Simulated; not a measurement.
# Rh wire along [100], 24 atoms a period: bands along the axis

What gap, if any, does the Rh wire along [100], 24 atoms a period have, and how many channels would it open?

Method: DFT PBE, plane waves, PAW; relaxation of a wire's period; PAW set soft_1, in the first sound run; inputs show where later runs differ.

### 1. Set-up

The cell holds 24 atoms: 24 Rh. Cell: a = 16.375 Å, b = 16.375 Å, c = 3.830 Å, α = 90.0°, β = 90.0°, γ = 90.0°. Vacuum lies along a and b. The structure's axis is c.

### 2. Relaxing the period

Band widths follow the bond lengths, so the wire is relaxed first. The atoms and the third cell vector are free; the box across stays fixed as vacuum. A Fermi-Dirac smearing is set since the result may be a metal. The pressure printed is a third of the stress's trace over the whole box, vacuum included; only the stress along the axis is relaxed.

Input file input.yaml:

```yaml
crystal:
  lattice:
    - [16.375, 0.0, 0.0]
    - [0.0, 16.375, 0.0]
    - [0.0, 0.0, 3.83]
  atoms:
    - { symbol: Rh, position: [0.207633588, 0.441526718, 0.0] }
    - { symbol: Rh, position: [0.324580153, 0.324580153, 0.0] }
    - { symbol: Rh, position: [0.324580153, 0.558473282, 0.0] }
    - { symbol: Rh, position: [0.441526718, 0.207633588, 0.0] }
    - { symbol: Rh, position: [0.441526718, 0.441526718, 0.0] }
    - { symbol: Rh, position: [0.441526718, 0.675419847, 0.0] }
    - { symbol: Rh, position: [0.558473282, 0.324580153, 0.0] }
    - { symbol: Rh, position: [0.558473282, 0.558473282, 0.0] }
    - { symbol: Rh, position: [0.558473282, 0.792366412, 0.0] }
    - { symbol: Rh, position: [0.675419847, 0.441526718, 0.0] }
    - { symbol: Rh, position: [0.675419847, 0.675419847, 0.0] }
    - { symbol: Rh, position: [0.792366412, 0.558473282, 0.0] }
    - { symbol: Rh, position: [0.207633588, 0.558473282, 0.5] }
    - { symbol: Rh, position: [0.324580153, 0.441526718, 0.5] }
    - { symbol: Rh, position: [0.324580153, 0.675419847, 0.5] }
    - { symbol: Rh, position: [0.441526718, 0.324580153, 0.5] }
    - { symbol: Rh, position: [0.441526718, 0.558473282, 0.5] }
    - { symbol: Rh, position: [0.441526718, 0.792366412, 0.5] }
    - { symbol: Rh, position: [0.558473282, 0.207633588, 0.5] }
    - { symbol: Rh, position: [0.558473282, 0.441526718, 0.5] }
    - { symbol: Rh, position: [0.558473282, 0.675419847, 0.5] }
    - { symbol: Rh, position: [0.675419847, 0.324580153, 0.5] }
    - { symbol: Rh, position: [0.675419847, 0.558473282, 0.5] }
    - { symbol: Rh, position: [0.792366412, 0.441526718, 0.5] }
kpoints:
  mp_grid: { grid: [1, 1, 21] }
scf:
  occupations: { method: fermi_dirac, width: 0.05 }
hamiltonian:
  xc: pbe
  pseudopotentials: { kind: paw, paw: { folder: soft_1 } }
relax:
  cell: { fix: [a, b, alpha, beta, gamma] }
  max_steps: 45
  f_tol: 0.03
```

Command:

```
$ dft run input.yaml --threads 4 --pin off --max-ram 16384MiB --backend cpu --events-out ev --progress --plain --runs-dir out
```

Numbers of over 12 decimals in the logs are rounded to 6 here.

The log of the run:

```text
Engine: dft, aarch64-unknown-linux-gnu
Pseudopotentials: kind: paw
Pseudopotential: Rh, paw, valence charge 17, recommended cutoff 420 eV (normal), soft_1/Rh.paw
Functional definition: PBE
  parameter kappa = 0.804
  parameter beta = 0.066725
  exchange = pbe_x(kappa = kappa, mu = beta*pi^2/3)
  correlation = pbe_c(beta = beta)
Crystal: 24 atoms, lattice volume = 1026.979 Å³
Basis set: ecut = 420 eV, 20149 PW (Γ), exchange–correlation on 240×240×54 points (8 copies of the dense FFT grid, shifted against one another)
Bands: 245, of which v1, the nominal top of the filled ones, is band 204 counted from 1 (203 counted from 0)
Symmetry: 16 space group operations
Space group: P42/mcm (ITA 132), of the structure as read, at distance tolerance 1.0e-4 Å
k-points: 11 of 21
Non-local potential: Rh, projectors of the file, l = 0: 3, l = 1: 2, l = 2: 2, l = 3: 1
PAW form: soft (Blöchl's): semilocal exchange-correlation on the pseudo side does not see the compensation charge
PAW one-centre angular grid: Rh, 590 points (default); XC on 64 Gauss nodes
Initial density: superposition of atomic densities (neutral atoms: chi_scale 0, normalization atom)
Initial wavefunctions: pseudopotential atomic-orbital guess
Functional: x = pbe(κ = 0.804, μ = 0.219515), c = pbe(β = 0.066725)
SCF iter   1: F=—  HF=-153658.727736 eV  |F-HF|=—  |Δ(HF+E_count)|=         —  Δρ=5.15e-2  dr2=5.27e1  ethr=3.10e-3  ⟨swp⟩=7.3  Hψ=10414  notcnv=0  defer=56
preconditioner: auto → LDOS  [metal: Δε(μ)=0.011 eV  Ē_g=4.711 eV  σ=0.050 eV  W_gap=0.05  n_scr=242 (ndim 8)  ℏωp=17.0 eV  f_vac=0.555  D(μ)=59.29/eV (n_scr^D=558)  β→1.0]
SCF iter   2: F=—  HF=-153664.214049 eV  |F-HF|=—  |Δ(HF+E_count)|=    5.49e0  Δρ=6.63e-2  dr2=5.93e1  ethr=3.10e-3  ⟨swp⟩=3.4  Hψ=7161  notcnv=0  defer=137
SCF iter   3: F=—  HF=-153648.262215 eV  |F-HF|=—  |Δ(HF+E_count)|=    1.60e1  Δρ=1.30e-2  dr2=1.60e0  ethr=3.10e-3  ⟨swp⟩=2.5  Hψ=5785  notcnv=0  defer=146
SCF iter   4: F=—  HF=-153647.872973 eV  |F-HF|=—  |Δ(HF+E_count)|=   3.89e-1  Δρ=3.05e-3  dr2=2.50e-1  ethr=3.92e-4  ⟨swp⟩=3.6  Hψ=6126  notcnv=0  defer=146
SCF iter   5: F=—  HF=-153647.854488 eV  |F-HF|=—  |Δ(HF+E_count)|=   1.85e-2  Δρ=1.10e-3  dr2=2.68e-2  ethr=6.12e-5  ⟨swp⟩=2.0  Hψ=4094  notcnv=0  defer=146
SCF iter   6: F=—  HF=-153647.852075 eV  |F-HF|=—  |Δ(HF+E_count)|=   2.41e-3  Δρ=4.93e-4  dr2=2.86e-3  ethr=6.58e-6  ⟨swp⟩=2.5  Hψ=3955  notcnv=0  defer=146
SCF iter   7: F=—  HF=-153647.851712 eV  |F-HF|=—  |Δ(HF+E_count)|=   3.63e-4  Δρ=1.34e-4  dr2=6.61e-4  ethr=7.01e-7  ⟨swp⟩=3.5  Hψ=5250  notcnv=0  defer=146
SCF iter   8: F=—  HF=-153647.851748 eV  |F-HF|=—  |Δ(HF+E_count)|=   3.62e-5  Δρ=8.01e-5  dr2=1.39e-4  ethr=1.62e-7  ⟨swp⟩=2.0  Hψ=3737  notcnv=0  defer=146
SCF iter   9: F=—  HF=-153647.851729 eV  |F-HF|=—  |Δ(HF+E_count)|=   1.95e-5  Δρ=3.48e-5  dr2=3.15e-5  ethr=3.40e-8  ⟨swp⟩=2.0  Hψ=3761  notcnv=0  defer=146
SCF iter  10: F=—  HF=-153647.850389 eV  |F-HF|=—  |Δ(HF+E_count)|=   1.34e-3  Δρ=1.08e-5  dr2=2.32e-6  ethr=7.72e-9  ⟨swp⟩=2.0  Hψ=3831  notcnv=0  defer=146
SCF iter  11: F=—  HF=-153647.850390 eV  |F-HF|=—  |Δ(HF+E_count)|=   6.88e-7  Δρ=5.26e-6  dr2=4.71e-7  ethr=5.69e-10  ⟨swp⟩=2.0  Hψ=3730  notcnv=0  defer=146
SCF iter  12: F=-153647.850390 eV  HF=-153647.850390 eV  |F-HF|=1.11e-8  |Δ(HF+E_count)|=   7.39e-8  Δρ=2.08e-6  dr2=6.13e-8  ethr=2.45e-11  ⟨swp⟩=5.0  Hψ=8643  notcnv=0
SCF 1 converged in 12 iterations: F = -153647.850390 eV  dr2 = 6.13e-8
  greatest PAW one-centre occupation: 1.000 electrons in one spin orbital (limit 2), on the Rh atom at site 19 (counted from 0), in its partial waves of l = 0
relax step   1: F+E_penalty+E_count = -153647.85039004 eV  Δ(F+E_penalty+E_count) = +0.000e0 eV  max|allowed force component| = 1.230e0 eV/Å  Δτ_max = 0.0000 Å  P = -4.031 GPa  Ω = 1026.979 Å³  fix = [a, b, alpha, beta, gamma]  reactions: a -4.111, b -4.111 GPa  (12 SCF iters, dr2 threshold 1.00e-7 eV, accepted)
Crystal: 24 atoms, lattice volume = 1000.996 Å³
Basis set: ecut = 420 eV, 19485 PW (Γ), exchange–correlation on 240×240×54 points (8 copies of the dense FFT grid, shifted against one another)
Initial density: handed on by an earlier stage of this run
Initial wavefunctions: those handed on with the density
SCF iter   1: F=—  HF=-153649.534555 eV  |F-HF|=—  |Δ(HF+E_count)|=         —  Δρ=2.48e-2  dr2=2.26e1  ethr=3.10e-3  ⟨swp⟩=6.0  Hψ=10110  notcnv=0  defer=51
preconditioner: auto → LDOS  [metal: Δε(μ)=0.005 eV  Ē_g=4.890 eV  σ=0.050 eV  W_gap=0.03  n_scr=242 (ndim 8)  ℏωp=17.2 eV  f_vac=0.583  D(μ)=52.01/eV (n_scr^D=466)  β→1.0]
SCF iter   2: F=—  HF=-153649.035692 eV  |F-HF|=—  |Δ(HF+E_count)|=   4.99e-1  Δρ=1.12e-2  dr2=9.10e-1  ethr=3.10e-3  ⟨swp⟩=2.0  Hψ=3264  notcnv=0  defer=149
SCF iter   3: F=—  HF=-153648.935068 eV  |F-HF|=—  |Δ(HF+E_count)|=   1.01e-1  Δρ=6.74e-3  dr2=7.19e-1  ethr=2.23e-4  ⟨swp⟩=2.3  Hψ=4677  notcnv=0  defer=149
SCF iter   4: F=—  HF=-153648.878580 eV  |F-HF|=—  |Δ(HF+E_count)|=   5.65e-2  Δρ=1.89e-3  dr2=7.88e-2  ethr=1.76e-4  ⟨swp⟩=2.0  Hψ=2712  notcnv=0  defer=149
SCF iter   5: F=—  HF=-153648.877814 eV  |F-HF|=—  |Δ(HF+E_count)|=   7.67e-4  Δρ=5.11e-4  dr2=5.32e-3  ethr=1.93e-5  ⟨swp⟩=1.8  Hψ=3313  notcnv=0  defer=149
SCF iter   6: F=—  HF=-153648.877982 eV  |F-HF|=—  |Δ(HF+E_count)|=   1.68e-4  Δρ=1.48e-4  dr2=3.19e-4  ethr=1.30e-6  ⟨swp⟩=2.0  Hψ=3672  notcnv=0  defer=149
SCF iter   7: F=—  HF=-153648.876648 eV  |F-HF|=—  |Δ(HF+E_count)|=   1.33e-3  Δρ=4.10e-5  dr2=2.05e-5  ethr=7.82e-8  ⟨swp⟩=2.0  Hψ=3832  notcnv=0  defer=149
SCF iter   8: F=—  HF=-153648.876662 eV  |F-HF|=—  |Δ(HF+E_count)|=   1.42e-5  Δρ=1.00e-5  dr2=3.90e-6  ethr=5.88e-10  ⟨swp⟩=5.0  Hψ=9908  notcnv=0
SCF iter   9: F=-153648.876663 eV  HF=-153648.876663 eV  |F-HF|=2.04e-7  |Δ(HF+E_count)|=   1.44e-6  Δρ=4.72e-6  dr2=4.50e-7  ethr=5.88e-10  ⟨swp⟩=4.0  Hψ=7385  notcnv=0
SCF 2 converged in 9 iterations: F = -153648.876663 eV  dr2 = 4.50e-7
  greatest PAW one-centre occupation: 1.000 electrons in one spin orbital (limit 2), on the Rh atom at site 6 (counted from 0), in its partial waves of l = 0
relax step   2: F+E_penalty+E_count = -153648.87666305 eV  Δ(F+E_penalty+E_count) = -1.026e0 eV  max|allowed force component| = 5.479e-1 eV/Å  Δτ_max = 0.1949 Å  P = +2.104 GPa  Ω = 1000.996 Å³  energy of the carried Pulay correction = +5.142e-3 eV  fix = [a, b, alpha, beta, gamma]  reactions: a +1.803, b +1.803 GPa  (9 SCF iters, dr2 threshold 2.40e-6 eV, accepted)
Crystal: 24 atoms, lattice volume = 1018.713 Å³
Basis set: ecut = 420 eV, 19949 PW (Γ), exchange–correlation on 240×240×54 points (8 copies of the dense FFT grid, shifted against one another)
iter 1 solved again at ethr=2.89e-4 eV; its pass at ethr=3.10e-3 eV (dr2=1.18e0 eV) is discarded
SCF iter   1: F=—  HF=-153649.148337 eV  |F-HF|=—  |Δ(HF+E_count)|=         —  Δρ=5.62e-3  dr2=1.11e0  ethr=2.89e-4  ⟨swp⟩=2.8  Hψ=12594  notcnv=0
preconditioner: auto → LDOS  [metal: Δε(μ)=0.006 eV  Ē_g=4.712 eV  σ=0.050 eV  W_gap=0.03  n_scr=242 (ndim 8)  ℏωp=17.1 eV  f_vac=0.579  D(μ)=52.72/eV (n_scr^D=482)  β→1.0]
SCF iter   2: F=—  HF=-153649.118436 eV  |F-HF|=—  |Δ(HF+E_count)|=   2.99e-2  Δρ=2.13e-3  dr2=4.62e-2  ethr=2.72e-4  ⟨swp⟩=2.7  Hψ=3138  notcnv=0
SCF iter   3: F=—  HF=-153649.119492 eV  |F-HF|=—  |Δ(HF+E_count)|=   1.06e-3  Δρ=1.56e-3  dr2=2.81e-2  ethr=1.13e-5  ⟨swp⟩=3.1  Hψ=5128  notcnv=0
SCF iter   4: F=—  HF=-153649.116551 eV  |F-HF|=—  |Δ(HF+E_count)|=   2.94e-3  Δρ=3.97e-4  dr2=1.79e-3  ethr=6.90e-6  ⟨swp⟩=2.3  Hψ=4094  notcnv=0  defer=1
SCF iter   5: F=—  HF=-153649.115176 eV  |F-HF|=—  |Δ(HF+E_count)|=   1.38e-3  Δρ=1.38e-4  dr2=3.82e-4  ethr=4.39e-7  ⟨swp⟩=2.5  Hψ=4136  notcnv=0  defer=1
SCF iter   6: F=—  HF=-153649.115123 eV  |F-HF|=—  |Δ(HF+E_count)|=   5.23e-5  Δρ=6.63e-5  dr2=6.29e-5  ethr=9.36e-8  ⟨swp⟩=2.7  Hψ=4239  notcnv=0  defer=1
SCF iter   7: F=-153649.115135 eV  HF=-153649.115135 eV  |F-HF|=9.03e-8  |Δ(HF+E_count)|=   1.20e-5  Δρ=1.31e-5  dr2=1.97e-6  ethr=5.88e-10  ⟨swp⟩=4.0  Hψ=11281  notcnv=0
SCF 3 converged in 7 iterations: F = -153649.115135 eV  dr2 = 1.97e-6
  greatest PAW one-centre occupation: 1.000 electrons in one spin orbital (limit 2), on the Rh atom at site 22 (counted from 0), in its partial waves of l = 0
relax step   3: F+E_penalty+E_count = -153649.11513531 eV  Δ(F+E_penalty+E_count) = -2.385e-1 eV  max|allowed force component| = 1.291e-1 eV/Å  Δτ_max = 0.0396 Å  P = -0.290 GPa  Ω = 1018.713 Å³  energy of the carried Pulay correction = +1.622e-3 eV  fix = [a, b, alpha, beta, gamma]  reactions: a -0.343, b -0.343 GPa  (7 SCF iters, dr2 threshold 2.40e-6 eV, accepted)
Crystal: 24 atoms, lattice volume = 1021.291 Å³
Basis set: ecut = 420 eV, 20005 PW (Γ), exchange–correlation on 240×240×54 points (8 copies of the dense FFT grid, shifted against one another)
iter 1 solved again at ethr=4.49e-5 eV; its pass at ethr=3.10e-3 eV (dr2=1.83e-1 eV) is discarded
SCF iter   1: F=—  HF=-153649.140698 eV  |F-HF|=—  |Δ(HF+E_count)|=         —  Δρ=2.47e-3  dr2=1.79e-1  ethr=4.49e-5  ⟨swp⟩=2.1  Hψ=8496  notcnv=0
preconditioner: auto → LDOS  [metal: Δε(μ)=0.003 eV  Ē_g=4.736 eV  σ=0.050 eV  W_gap=0.01  n_scr=242 (ndim 8)  ℏωp=17.1 eV  f_vac=0.581  D(μ)=53.20/eV (n_scr^D=486)  β→1.0]
SCF iter   2: F=—  HF=-153649.135870 eV  |F-HF|=—  |Δ(HF+E_count)|=   4.83e-3  Δρ=9.22e-4  dr2=9.35e-3  ethr=4.40e-5  ⟨swp⟩=2.0  Hψ=3380  notcnv=0
SCF iter   3: F=—  HF=-153649.135192 eV  |F-HF|=—  |Δ(HF+E_count)|=   6.78e-4  Δρ=6.15e-4  dr2=4.58e-3  ethr=2.29e-6  ⟨swp⟩=3.3  Hψ=6839  notcnv=0
SCF iter   4: F=—  HF=-153649.134562 eV  |F-HF|=—  |Δ(HF+E_count)|=   6.30e-4  Δρ=2.57e-4  dr2=1.11e-3  ethr=1.12e-6  ⟨swp⟩=2.6  Hψ=3972  notcnv=0
SCF iter   5: F=—  HF=-153649.134530 eV  |F-HF|=—  |Δ(HF+E_count)|=   3.16e-5  Δρ=8.54e-5  dr2=9.90e-5  ethr=2.73e-7  ⟨swp⟩=1.0  Hψ=2695  notcnv=0
SCF iter   6: F=—  HF=-153649.133098 eV  |F-HF|=—  |Δ(HF+E_count)|=   1.43e-3  Δρ=2.18e-5  dr2=6.62e-6  ethr=2.43e-8  ⟨swp⟩=2.0  Hψ=3966  notcnv=0
SCF iter   7: F=-153649.133100 eV  HF=-153649.133099 eV  |F-HF|=2.70e-7  |Δ(HF+E_count)|=   1.93e-6  Δρ=6.22e-6  dr2=3.93e-7  ethr=2.55e-10  ⟨swp⟩=5.0  Hψ=9721  notcnv=0
SCF 4 converged in 7 iterations: F = -153649.133100 eV  dr2 = 3.93e-7
relax step   4: F+E_penalty+E_count = -153649.13309976 eV  Δ(F+E_penalty+E_count) = -1.796e-2 eV  max|allowed force component| = 3.393e-2 eV/Å  Δτ_max = 0.0180 Å  P = -0.028 GPa  Ω = 1021.291 Å³  energy of the carried Pulay correction = +1.114e-3 eV  fix = [a, b, alpha, beta, gamma]  reactions: a -0.049, b -0.049 GPa  (7 SCF iters, dr2 threshold 1.04e-6 eV, accepted)
Crystal: 24 atoms, lattice volume = 1022.297 Å³
iter 1 solved again at ethr=1.84e-6 eV; its pass at ethr=3.10e-3 eV (dr2=7.52e-3 eV) is discarded
SCF iter   1: F=—  HF=-153649.136600 eV  |F-HF|=—  |Δ(HF+E_count)|=         —  Δρ=7.43e-4  dr2=7.32e-3  ethr=1.84e-6  ⟨swp⟩=2.0  Hψ=9231  notcnv=0
preconditioner: auto → LDOS  [metal: Δε(μ)=0.005 eV  Ē_g=4.736 eV  σ=0.050 eV  W_gap=0.03  n_scr=242 (ndim 8)  ℏωp=17.1 eV  f_vac=0.581  D(μ)=52.45/eV (n_scr^D=466)  β→1.0]
SCF iter   2: F=—  HF=-153649.136343 eV  |F-HF|=—  |Δ(HF+E_count)|=   2.57e-4  Δρ=3.50e-4  dr2=8.88e-4  ethr=1.79e-6  ⟨swp⟩=2.5  Hψ=4080  notcnv=0
SCF iter   3: F=—  HF=-153649.136235 eV  |F-HF|=—  |Δ(HF+E_count)|=   1.08e-4  Δρ=1.64e-4  dr2=2.66e-4  ethr=2.18e-7  ⟨swp⟩=2.0  Hψ=4481  notcnv=0
SCF iter   4: F=—  HF=-153649.136198 eV  |F-HF|=—  |Δ(HF+E_count)|=   3.68e-5  Δρ=5.04e-5  dr2=3.98e-5  ethr=6.52e-8  ⟨swp⟩=2.0  Hψ=3844  notcnv=0
SCF iter   5: F=—  HF=-153649.134800 eV  |F-HF|=—  |Δ(HF+E_count)|=   1.40e-3  Δρ=2.19e-5  dr2=1.07e-5  ethr=9.74e-9  ⟨swp⟩=2.0  Hψ=3884  notcnv=0
SCF iter   6: F=—  HF=-153649.134799 eV  |F-HF|=—  |Δ(HF+E_count)|=   2.68e-7  Δρ=6.05e-6  dr2=6.35e-7  ethr=2.63e-9  ⟨swp⟩=2.0  Hψ=3425  notcnv=0
SCF iter   7: F=-153649.134800 eV  HF=-153649.134800 eV  |F-HF|=1.21e-7  |Δ(HF+E_count)|=   3.63e-7  Δρ=1.55e-6  dr2=1.60e-8  ethr=1.76e-11  ⟨swp⟩=3.4  Hψ=10621  notcnv=0
SCF 5 converged in 7 iterations: F = -153649.134800 eV  dr2 = 1.60e-8
  greatest PAW one-centre occupation: 1.000 electrons in one spin orbital (limit 2), on the Rh atom at site 20 (counted from 0), in its partial waves of l = 0
relax step   5: F+E_penalty+E_count = -153649.13479973 eV  Δ(F+E_penalty+E_count) = -1.700e-3 eV  max|allowed force component| = 1.011e-2 eV/Å  Δτ_max = 0.0069 Å  P = -0.011 GPa  Ω = 1022.297 Å³  energy of the carried Pulay correction = +9.168e-4 eV  fix = [a, b, alpha, beta, gamma]  reactions: a -0.024, b -0.024 GPa  (7 SCF iters, dr2 threshold 7.19e-8 eV, accepted)
Initial wavefunctions: pseudopotential atomic-orbital guess (no wavefunctions were taken with the density)
iter 1 solved again at ethr=1.73e-7 eV; its pass at ethr=3.10e-3 eV (dr2=7.05e-4 eV) is discarded
SCF iter   1: F=—  HF=-153649.135088 eV  |F-HF|=—  |Δ(HF+E_count)|=         —  Δρ=9.91e-6  dr2=2.13e-7  ethr=1.73e-7  ⟨swp⟩=4.9  Hψ=19468  notcnv=0
eigensolver tolerance schedule: the retry pair's looser diagonalisation over-reported the residual by 3314.32 of it (diagonalisation noise at 0.23 of the residual, at the tolerance the schedule requests for it); recorded, not acted on — ethr = c·dr2/N_el stays at c = 1.0e-1
preconditioner: auto → LDOS  [metal: Δε(μ)=0.009 eV  Ē_g=4.735 eV  σ=0.050 eV  W_gap=0.04  n_scr=242 (ndim 8)  ℏωp=17.1 eV  f_vac=0.581  D(μ)=52.43/eV (n_scr^D=466)  β→1.0]
SCF iter   2: F=—  HF=-153649.133685 eV  |F-HF|=—  |Δ(HF+E_count)|=   1.40e-3  Δρ=5.32e-6  dr2=2.43e-7  ethr=5.21e-11  ⟨swp⟩=4.2  Hψ=8235  notcnv=0
SCF iter   3: F=—  HF=-153649.133685 eV  |F-HF|=—  |Δ(HF+E_count)|=   5.78e-8  Δρ=1.37e-6  dr2=2.75e-8  ethr=5.21e-11  ⟨swp⟩=2.0  Hψ=4706  notcnv=0
SCF iter   4: F=—  HF=-153649.133685 eV  |F-HF|=—  |Δ(HF+E_count)|=   4.89e-9  Δρ=3.98e-7  dr2=2.35e-9  ethr=6.75e-12  ⟨swp⟩=3.2  Hψ=6054  notcnv=0
SCF iter   5: F=—  HF=-153649.133685 eV  |F-HF|=—  |Δ(HF+E_count)|=  2.33e-10  Δρ=1.55e-7  dr2=4.30e-10  ethr=1.00e-12  ⟨swp⟩=2.1  Hψ=3901  notcnv=0
SCF iter   6: F=-153649.133685 eV  HF=-153649.133685 eV  |F-HF|=5.24e-10  |Δ(HF+E_count)|=  1.75e-10  Δρ=6.54e-8  dr2=1.12e-10  ethr=1.00e-12  ⟨swp⟩=4.9  Hψ=8643  notcnv=0
SCF 6 converged in 6 iterations: F = -153649.133685 eV  dr2 = 1.12e-10
relax step   6: F+E_penalty+E_count = -153649.13368514 eV  Δ(F+E_penalty+E_count) = +1.115e-3 eV  max|allowed force component| = 1.014e-2 eV/Å  Δτ_max = 0.0000 Å  P = -0.004 GPa  Ω = 1022.297 Å³  fix = [a, b, alpha, beta, gamma]  reactions: a -0.017, b -0.017 GPa  stress off target by 2.35e-2 GPa on what of the cell is left free  SCF on the basis re-selected at this cell (its energy is not comparable with the rows above)  (6 SCF iters)
basis re-selected at this cell: Δ(F+E_penalty+E_count) = +1.115e-3 eV, ΔP = +0.007 GPa vs the last step (what re-selecting the basis moved, of the pressure what is left beyond the Pulay correction that the steps carried, after the strain that the cell walked since its last selection, with what the two solves' SCF thresholds leave and, on support functions, any second-order correction that the steps lacked; it is no m [...]
SCF converged after 6 iterations
Free energy (F): -153649.133685 eV
Harris-Foulkes:  -153649.133685 eV  (|F-HF|=5.24e-10)
Internal energy: -153648.701200 eV  (E = F + TS)
E sigma→0 (E₀):  -153648.917442 eV
Entropy (-TS):   -0.432486 eV (-18.020 meV/atom)
Fermi energy:    4.165104 eV
--- Per-component energies (eV) ---
  E_band       = -9325.135755
  E_kinetic    = 12876.878560
  E_local      = -349978.925816  (includes V_loc(G=0)·N_el)
  E_nonlocal   = 7195.061981
  E_hartree    = 166786.329631
  E_xc         = -4814.356219
  E_vxc        = -6037.220957  (∫ρ·V_xc dr)
  E_paw        = -86493.244840  (= ΣΔE_a)
  E_vpaw       = -6953.592989  (= ΣTr[D̂ρ^β])
  E_aug_tail   = 0.001114  (compensation charges beyond the density's cutoff)
  E_ewald      = 100779.554390
  E_smearing   = -0.432486  (= −TS)
  E_closure    = 0.000000  (closes the sum)
  Σ components = -153649.133685   (vs F -153649.133685, Δ=0.00e0)
--- Forces (eV/Å), atoms counted from 1 ---
  atom   1  Rh     0.00344744    -0.00983896     0.00000000
  atom   2  Rh     0.00655277     0.00655277     0.00000000
  atom   3  Rh     0.00039373    -0.00339029     0.00000000
  atom   4  Rh    -0.00983896     0.00344744     0.00000000
  atom   5  Rh    -0.01013572    -0.01013572     0.00000000
  atom   6  Rh     0.00339029    -0.00039373     0.00000000
  atom   7  Rh    -0.00339029     0.00039373     0.00000000
  atom   8  Rh     0.01013572     0.01013572     0.00000000
  atom   9  Rh     0.00983896    -0.00344744     0.00000000
  atom  10  Rh    -0.00039373     0.00339029     0.00000000
  atom  11  Rh    -0.00655277    -0.00655277     0.00000000
  atom  12  Rh    -0.00344744     0.00983896     0.00000000
  atom  13  Rh     0.00344744     0.00983896     0.00000000
  atom  14  Rh     0.00039373     0.00339029     0.00000000
  atom  15  Rh     0.00655277    -0.00655277     0.00000000
  atom  16  Rh     0.00339029     0.00039373     0.00000000
  atom  17  Rh    -0.01013572     0.01013572     0.00000000
  atom  18  Rh    -0.00983896    -0.00344744     0.00000000
  atom  19  Rh     0.00983896     0.00344744     0.00000000
  atom  20  Rh     0.01013572    -0.01013572     0.00000000
  atom  21  Rh    -0.00339029    -0.00039373     0.00000000
  atom  22  Rh    -0.00655277     0.00655277     0.00000000
  atom  23  Rh    -0.00039373    -0.00339029     0.00000000
  atom  24  Rh    -0.00344744    -0.00983896     0.00000000
  max |Σ_I F_I| component: 3.47e-18 eV/Å
--- Stress (GPa, compression-positive) ---
       -0.017419       0.000000       0.000000
        0.000000      -0.017419       0.000000
        0.000000       0.000000       0.023492
  P = ⅓ Tr σ = -0.0038 GPa (-0.038 kbar)
--- Relaxed structure (5 steps of the walk, 5 accepted, 1 SCFs on fresh bases) ---
  F+E_penalty+E_count = -153649.13368514 eV   max|allowed force component| = 1.014e-2 eV/Å   (the final SCF, on the basis selected at the relaxed cell)
  cell:  # Å, volume = 1022.2973 Å³
    - [16.375, 0.0, 0.0]
    - [0.0, 16.375, 0.0]
    - [0.0, 0.0, 3.812542]
  atoms:
    - { symbol: Rh, position: [0.217961, 0.444293, 0.0] }
    - { symbol: Rh, position: [0.329527, 0.329527, 0.0] }
    - { symbol: Rh, position: [0.325514, 0.560598, 0.0] }
    - { symbol: Rh, position: [0.444293, 0.217961, 0.0] }
    - { symbol: Rh, position: [0.442600, 0.442600, 0.0] }
    - { symbol: Rh, position: [0.439402, 0.674486, 0.0] }
    - { symbol: Rh, position: [0.560598, 0.325514, 0.0] }
    - { symbol: Rh, position: [0.557400, 0.557400, 0.0] }
    - { symbol: Rh, position: [0.555707, 0.782039, 0.0] }
    - { symbol: Rh, position: [0.674486, 0.439402, 0.0] }
    - { symbol: Rh, position: [0.670473, 0.670473, 0.0] }
    - { symbol: Rh, position: [0.782039, 0.555707, 0.0] }
    - { symbol: Rh, position: [0.217961, 0.555707, 0.5] }
    - { symbol: Rh, position: [0.325514, 0.439402, 0.5] }
    - { symbol: Rh, position: [0.329527, 0.670473, 0.5] }
    - { symbol: Rh, position: [0.439402, 0.325514, 0.5] }
    - { symbol: Rh, position: [0.442600, 0.557400, 0.5] }
    - { symbol: Rh, position: [0.444293, 0.782039, 0.5] }
    - { symbol: Rh, position: [0.555707, 0.217961, 0.5] }
    - { symbol: Rh, position: [0.557400, 0.442600, 0.5] }
    - { symbol: Rh, position: [0.560598, 0.674486, 0.5] }
    - { symbol: Rh, position: [0.670473, 0.329527, 0.5] }
    - { symbol: Rh, position: [0.674486, 0.560598, 0.5] }
    - { symbol: Rh, position: [0.782039, 0.444293, 0.5] }
```

Wall time 7.6 min (4 threads of Arm Neoverse V1, shared host); peak memory 5.2 GiB; 30 min of CPU time.

(Continued in part 2 of 2.)

[Logs are printed without paths, hosts, clocks, repeated set-up lines and the standing remarks that a program may print on its own settings, such as how far it seeks lower states.]

[Hosts, paths, dates, database ids (printed as entryN), source tags and the programs' standing remarks are cut or masked in the printed files.]
